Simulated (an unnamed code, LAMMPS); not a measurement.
# Amorphous Si (225 atoms): from LDA to hybrid functionals, part 2 of 3

Aim: see how levels and forces of amorphous Si (225 atoms) change from semilocal to hybrid functionals, and at what cost.

unnamed code; Kohn-Sham DFT, PBE, PAW (set soft_2), plane waves.

The cell: 225 Si. The quench rate of 6 K/ps is orders of magnitude faster than experiment. The network of bonds at the start is that of the classical potential that made the cell. The Brillouin zone is sampled at Γ only, in a cell whose shortest periodic width is 16 Å.

So far. Step 4 (Functional r2SCAN (500 eV)): Forces differ from the reference by 79 meV/Å r.m.s., 22 % of their size; the pressure by -1.1 GPa. It took 2.7 min and 15 cycles; the reference's time can't be set against it, since the two runs asked for unlike analyses. Step 5 (Functional LDA): Forces differ from the reference by 28 meV/Å r.m.s., 7.7 % of their size; the pressure by -3.3 GPa.

## Step 6: Functional HSE06, support functions

HSE06 mixes in a quarter of exact exchange at short range, which counters self-interaction, at a higher cost. Besides, the basis becomes support functions.

This step: Kohn-Sham DFT, HSE06, PAW (set soft_2), localised support functions (medium) (unnamed code).

Input file input.yaml:

```yaml
crystal:
  lattice:
    - [16.4529, 0.0, 0.0]
    - [0.0, 16.4529, 0.0]
    - [0.0, 0.0, 16.4529]
  atoms:
    [... the 225 atom lines of step 3 ...]
kpoints:
  mp_grid: { grid: [1, 1, 1] }
hamiltonian:
  xc: hse06
scf:
  occupations: { method: fermi_dirac, width: 0.025 }
  eigensolver: { kind: { support_functions: { accuracy: medium } } }
  mixing: { beta: 0.4 }
  max_iter: 150
output:
  forces: true
  stress: true
  populations: true
  dos:
    method: { smearing: { sigma: 0.08 } }
    de: 0.1
    projected: { site_lists: { Si: [Si] } }
```

The run is started by

```console
dft run input.yaml --threads 8 --pin off --max-ram 15872MiB --backend cpu --events-out ev --progress --plain --runs-dir out
```

Numbers of over 12 decimals in the logs are rounded to 6 here.

Log:

```text
Warning: scf.eigensolver.kind.support_functions: disabling space-group detection — the functions' gradient is summed over unrotated k-points, so no spatial operation reduces the k-mesh or symmetrises the density; time reversal is kept, so that k and −k are solved as one point where they differ and the mesh holds both, and exact exchange and, on two spinor components, a DFT+U term hold to it where the run has them: [...]
settings of this run that can trade accuracy for cost: scf.eigensolver.kind.support_functions [...]
[...]
Crystal: 225 atoms, lattice volume = 4453.766 Å³
Basis set: ecut = 420 eV, 87079 PW (Γ), exchange–correlation on 240×240×240 points (8 copies of the dense FFT grid, shifted against one another)
Bands: 540, of which v1, the nominal top of the filled ones, is band 450 counted from 1 (449 counted from 0)
Symmetry: 1 space group operations
k-points: 1
[...]
Eigensolver: Support functions (medium, 72×72×72 points, laid for a spacing of at most 0.257060 Å, radius 4.399467 Å, 0 species' potentials softened for the grid, 1 wholly corrected for its errors in the mean over positions, 1 with the egg-box correction, [...]
[...]
Frozen-core exchange: fock
SCF iter   1: F=—  HF=-143058.096445 eV  |F-HF|=—  |Δ(HF+E_count)|=         —  Δρ=3.99e-2  dr2=8.52e1  ethr=1.00e-1
[...]
SCF iter  11: F=—  HF=-143090.453953 eV  |F-HF|=—  |Δ(HF+E_count)|=   2.62e-3  Δρ=1.58e-5  dr2=1.85e-5  ethr=7.20e-9  κ⁻¹=6.7e-8(r=8)
SCF iter  12: F=-143090.455970 eV  HF=-143090.455970 eV  |F-HF|=1.95e-8  |Δ(HF+E_count)|=   2.02e-3  Δρ=6.95e-6  dr2=4.43e-6  ethr=2.05e-9
No other occupation of the levels around the gap (0.128 eV) was tried. Of the excitations found among 13 occupied and 13 unoccupied levels over 0.95 eV the one that comes closest to being self-consistent, from an occupied level near Si atom 71 (52 % of it band 450) into an unoccupied one near Si atom 106 (66 % of it band 449), [...]
SCF 1 converged in 12 iterations: F = -143090.493527 eV  dr2 = 4.43e-6
[...]
output.dos: on the support functions the solved levels are converged up to 1.677 eV from the Fermi level, so that the curves end at 1.177 eV, below the run's highest bands: a larger scf.n_extra_bands or scf.max_iter (beside forces or a stress its default or more) can extend them
SCF converged after 12 iterations
Stability not checked: this state was not tested for a lower state beside it, because the mixer in use, unlike msr1, does not test its closes by its own steps (another_mixer; see scf.mixing.algorithm and scf.lower_state_search)
Free energy (F): -143090.493527 eV
Frozen-core exchange: fock
[...]
Internal energy: -143090.448917 eV  (E = F + TS)
E sigma→0 (E₀):  -143090.471222 eV
Entropy (-TS):   -0.044610 eV (-0.198 meV/atom)
Fermi energy:    6.537834 eV
[...]
Σ components = -143090.493527   (vs F -143090.493527, Δ=0.00e0)
Long-range exchange: its coarse grid errs by some 4.1e-3 eV a cell, by an estimate without the compensation charges of PAW files and what lies past its reach
--- Forces (eV/Å), atoms counted from 1 ---
  atom   1  Si    -0.03907578    -0.76684142    -0.17039604
  atom   2  Si     0.00706712    -0.46700825    -0.41758377
  atom   3  Si     0.01409324     0.36291238     0.55290852
  atom   4  Si    -0.54518543     0.41115808    -0.30913685
[...]
atom 225  Si    -0.28975659    -0.17838728    -0.01364698
  max |Σ_I F_I| component: 2.64e-3 eV/Å
--- Stress (GPa, compression-positive) ---
       -0.813933       0.774952      -1.108234
        0.774945      -0.835099      -0.200206
       -1.108245      -0.200203      -0.166803
  P = ⅓ Tr σ = -0.6053 GPa (-6.053 kbar)
--- Band table (eV) ---
[...]
guard bands above this table: 40 of the run's 540 bands (output.publish_guard_bands: true publishes all)
--- Löwdin populations: 225 sites ---
  site symbol       q [e]
     0     Si      3.9840
     1     Si      3.9927
     2     Si      3.9265
[...]
224     Si      3.9178
  spilling = 0.012196 (of n_electrons = 900.000000)
[...]
```

Elapsed: 12 min, on 8 threads of Arm Neoverse V2, shared host; peak memory 13 GiB; 1.6 h of CPU time.

The program notes that the band table was not solved further than the SCF left it and it switched symmetry off.

Keys that differ from the reference: hamiltonian.xc = "hse06", support_functions.accuracy = "medium", scf.max_iter = 150 and scf.mixing.beta = 0.4.

Forces differ from the reference by 97 meV/Å r.m.s., 26 % of their size; the pressure by -1.5 GPa. It took 12 min and 12 cycles; the reference's time can't be set against it, since the two runs asked for unlike analyses. The two runs also began from different starting densities, which bears on cycles and time.

## Step 7: Functional PBEsol

PBEsol restores the gradient expansion of exchange for slowly varying densities and usually gives shorter bonds in solids than PBE.

This step: Kohn-Sham DFT, PBEsol, PAW (set soft_2), plane waves (unnamed code).

input.yaml, the sections that differ from step 6:

```yaml
hamiltonian:
  xc: pbesol
scf:
  occupations: { method: fermi_dirac, width: 0.025 }
output:
  forces: true
  stress: true
  populations: true
  dos:
    method: { smearing: { sigma: 0.08 } }
    de: 0.1
    projected: { site_lists: { Si: [Si] } }
  eigenvalues: true
# crystal, kpoints: as in step 6
```

Log:

```text
[...]
Crystal: 225 atoms, lattice volume = 4453.766 Å³
Basis set: ecut = 420 eV, 87079 PW (Γ), exchange–correlation on 240×240×240 points (8 copies of the dense FFT grid, shifted against one another)
Bands: 675, of which v1, the nominal top of the filled ones, is band 450 counted from 1 (449 counted from 0)
Symmetry: 1 space group operations
[...]
k-points: 1
[...]
SCF iter   1: F=—  HF=-139777.721545 eV  |F-HF|=—  |Δ(HF+E_count)|=         —  Δρ=3.77e-3  dr2=1.55e0  ethr=1.77e-3  ⟨swp⟩=6.0  Hψ=3140  notcnv=0  defer=108
[...]
SCF iter   9: F=—  HF=-139777.459003 eV  |F-HF|=—  |Δ(HF+E_count)|=   4.71e-7  Δρ=1.05e-6  dr2=2.63e-7  ethr=2.12e-10  ⟨swp⟩=2.0  Hψ=709  notcnv=0  defer=188
SCF iter  10: F=-139777.459004 eV  HF=-139777.459004 eV  |F-HF|=2.72e-8  |Δ(HF+E_count)|=   8.08e-8  Δρ=4.37e-7  dr2=6.65e-8  ethr=1.11e-11  ⟨swp⟩=15.0  Hψ=4185  notcnv=0
SCF 1 converged in 10 iterations: F = -139777.459004 eV  dr2 = 6.65e-8
[...]
SCF converged after 10 iterations
Free energy (F): -139777.459004 eV
[...]
Internal energy: -139777.337125 eV  (E = F + TS)
E sigma→0 (E₀):  -139777.398064 eV
Entropy (-TS):   -0.121878 eV (-0.542 meV/atom)
Fermi energy:    6.479493 eV
[...]
Σ components = -139777.459004   (vs F -139777.459004, Δ=0.00e0)
--- Forces (eV/Å), atoms counted from 1 ---
  atom   1  Si    -0.03278391    -0.51124037    -0.04426053
  atom   2  Si     0.03530871    -0.30034183    -0.13991214
  atom   3  Si     0.06375145     0.36174647     0.23029959
  atom   4  Si    -0.33976715     0.20184338    -0.25455693
[...]
atom 225  Si    -0.14349437    -0.15854833    -0.06886858
  max |Σ_I F_I| component: 2.06e-5 eV/Å
--- Stress (GPa, compression-positive) ---
       -1.231697       0.662077      -0.942652
        0.662077      -1.143765      -0.156189
       -0.942652      -0.156189      -0.620969
  P = ⅓ Tr σ = -0.9988 GPa (-9.988 kbar)
--- Band table (eV) ---
[...]
--- Löwdin populations: 225 sites ---
  site symbol       q [e]
     0     Si      3.9799
     1     Si      3.9852
     2     Si      3.9196
[...]
224     Si      3.9212
  spilling = 0.012109 (of n_electrons = 900.000000)
```

Wall time 79 s (8 threads); peak memory 6.9 GiB; 10 min of CPU time.

Forces differ from the reference by 18 meV/Å r.m.s., 5.0 % of their size; the pressure by -1.9 GPa.

## Step 8: Another setting: accuracy = "medium" and scf.lower_state_search = "light"

Changed here: accuracy = "medium" and scf.lower_state_search = "light".

This step: Kohn-Sham DFT, PBE, PAW (set soft_2), plane waves (unnamed code).

Changes to input.yaml since step 7:

```diff
@@ -10,5 +10,6 @@
 hamiltonian:
-  xc: pbesol
+  xc: pbe
 scf:
   occupations: { method: fermi_dirac, width: 0.025 }
+  lower_state_search: light
 output:
@@ -22 +23,2 @@
   eigenvalues: true
+accuracy: medium
```

Log:

```text
[...]
Crystal: 225 atoms, lattice volume = 4453.766 Å³
Basis set: ecut = 420 eV, 87079 PW (Γ), exchange–correlation on 240×240×240 points (8 copies of the dense FFT grid, shifted against one another)
Bands: 675, of which v1, the nominal top of the filled ones, is band 450 counted from 1 (449 counted from 0)
Symmetry: 1 space group operations
[...]
k-points: 1
[...]
SCF iter   1: F=—  HF=-142993.877357 eV  |F-HF|=—  |Δ(HF+E_count)|=         —  Δρ=3.23e-3  dr2=1.37e0  ethr=1.77e-3  ⟨swp⟩=6.0  Hψ=3138  notcnv=0  defer=107
[...]
SCF iter   9: F=—  HF=-142993.723898 eV  |F-HF|=—  |Δ(HF+E_count)|=   2.06e-7  Δρ=6.24e-7  dr2=1.12e-7  ethr=1.11e-11  ⟨swp⟩=15.0  Hψ=4506  notcnv=0
SCF iter  10: F=-142993.723898 eV  HF=-142993.723898 eV  |F-HF|=3.26e-9  |Δ(HF+E_count)|=   3.77e-8  Δρ=2.20e-7  dr2=1.37e-8  ethr=1.11e-11  ⟨swp⟩=3.0  Hψ=1567  notcnv=0
SCF 1 converged in 10 iterations: F = -142993.723898 eV  dr2 = 1.37e-8
[...]
SCF converged after 10 iterations
Free energy (F): -142993.723898 eV
[...]
Internal energy: -142993.605637 eV  (E = F + TS)
E sigma→0 (E₀):  -142993.664768 eV
Entropy (-TS):   -0.118261 eV (-0.526 meV/atom)
Fermi energy:    6.562857 eV
[...]
Σ components = -142993.723898   (vs F -142993.723898, Δ=0.00e0)
--- Forces (eV/Å), atoms counted from 1 ---
  atom   1  Si    -0.03205561    -0.52763359    -0.05725826
  atom   2  Si     0.05148327    -0.32929653    -0.16980590
  atom   3  Si     0.04907069     0.37115078     0.27442053
  atom   4  Si    -0.39027406     0.22847170    -0.26534144
[...]
atom 225  Si    -0.15317880    -0.15855402    -0.05929476
  max |Σ_I F_I| component: 5.78e-6 eV/Å
--- Stress (GPa, compression-positive) ---
        0.684619       0.681083      -0.977656
        0.681083       0.754590      -0.159401
       -0.977656      -0.159401       1.316188
  P = ⅓ Tr σ = 0.9185 GPa (9.185 kbar)
--- Band table (eV) ---
[...]
--- Löwdin populations: 225 sites ---
  site symbol       q [e]
     0     Si      3.9809
     1     Si      3.9860
     2     Si      3.9208
[...]
224     Si      3.9218
  spilling = 0.012223 (of n_electrons = 900.000000)
```

It took 83 s on 8 threads; peak memory 6.9 GiB.

Forces differ from the reference by 0 meV/Å r.m.s., 1.0e-4 % of their size. The change had no effect here: energy, forces and cycles are those of the reference.

## Step 9: Cost against change

Differences are against the plane-wave reference (Kohn-Sham DFT, PBE, PAW (set soft_2), plane waves), whose r.m.s. force component is 0.368 eV/Å. Energies are set beside the reference only for runs with its functional, potentials and electron count. Times are for 8 threads of Arm Neoverse V2, shared host. The reference's time includes grids, which some other runs skip.

```
                                                     run  Δ force, r.m.s. (meV/Å)  share of r.m.s. force (%)  Δ energy (meV/atom)  Δ pressure (GPa)  cycles     time  host memory (GiB)
                                               reference                        -                          -                    -                 -      10     91 s                6.9
                              functional r2SCAN (500 eV)                     79.4                       21.6                    -             -1.09      15  2.7 min                 12
                                          functional LDA                     28.5                       7.73                    -             -3.33      10     77 s                6.4
                     functional HSE06, support functions                     97.1                       26.4                    -             -1.52      12   12 min                 13
                                       functional PBEsol                     18.4                       5.00                    -             -1.92      10     79 s                6.9
accuracy = "medium" and scf.lower_state_search = "light"                        0                     1.0e-4                    0                 0      10     83 s                6.9
```

## Step 10: What the reference run shows

With the settings judged, the reference run is read for its physics.

Neighbours are counted within 2.77 Å (Si-Si).

Length of the force by element and coordination:

```
element  coordination  atoms  mean length of the force (eV/Å)  spread   least  most
     Si           all    225                            0.587   0.248  0.0574  1.81
     Si             4    191                            0.577   0.227   0.122  1.26
     Si             5     34                            0.647   0.338  0.0574  1.81
```

The mean of these charges, 0.049 e, is only the charge that the projection spills.

Löwdin charges by element and coordination (they lack the spilled electrons, 0.049 e an atom on average):

```
element  coordination  atoms  mean charge (e)  spread    least   most
     Si           all    225           0.0489  0.0285  -0.0304  0.173
     Si             4    191           0.0515  0.0265  -0.0304  0.173
     Si             5     34           0.0343  0.0344  -0.0262  0.145
```

Density of states as counts of states in windows of 0.5 eV (from the Fermi level), total and the larger projections:

```
from (eV)  to (eV)  total  Si p  Si s
      -10     -9.5   38.5  13.4  24.8
     -9.5       -9   22.7   8.1  14.5
       -9     -8.5   31.7  11.6  20.0
     -8.5       -8   33.0  13.2  19.7
       -8     -7.5   29.2  12.7  16.3
     -7.5       -7   28.6  14.0  14.4
       -7     -6.5   31.4  16.6  14.6
     -6.5       -6   30.8  17.8  12.8
       -6     -5.5   31.9  20.0  11.7
     -5.5       -5   31.7  21.7   9.7
       -5     -4.5   34.8  27.4   7.1
     -4.5       -4   43.8  37.4   6.0
       -4     -3.5   52.5  45.9   6.1
     -3.5       -3   59.2  52.7   5.8
       -3     -2.5   65.9  59.7   5.3
     -2.5       -2   66.1  60.5   4.6
       -2     -1.5   56.4  51.6   3.7
     -1.5       -1   45.3  40.9   3.4
       -1     -0.5   33.9  29.6   3.2
     -0.5        0   28.4  22.6   4.5
        0      0.5   30.0  22.0   6.1
      0.5        1   36.0  24.2   8.5
        1      1.5   46.8  30.6  10.6
      1.5        2   55.3  35.4  11.8
        2      2.5   66.7  42.3  12.9
      2.5        3   67.2  42.2  11.1
```

The curve was stored every 0.10 eV, coarse against its broadening of 0.08 eV, so these counts are rough.

Between -13 and -10 eV lie 104 more states.

The levels nearest the highest filled one (over half full), pooled over k-points and spins:

```
level less the highest filled one (eV)  occupation
                                -0.168        2.00
                                -0.131        2.00
                               -0.0913        1.98
                               -0.0552        1.93
                               -0.0189        1.71
                                     0        1.48
                                0.0485       0.576
                                0.0719       0.274
                                 0.117       0.051
                                 0.178       0.004
                                 0.185       0.003
                                 0.252           0
```

(Part 2 of 3 ends here.)

[Logs are printed without paths, hosts, clocks, repeated set-up lines and the standing remarks that a program may print on its own settings, such as how far it seeks lower states.]

[Hosts, paths, dates, database ids (printed as entryN), source tags and the programs' standing remarks are cut or masked in the printed files.]
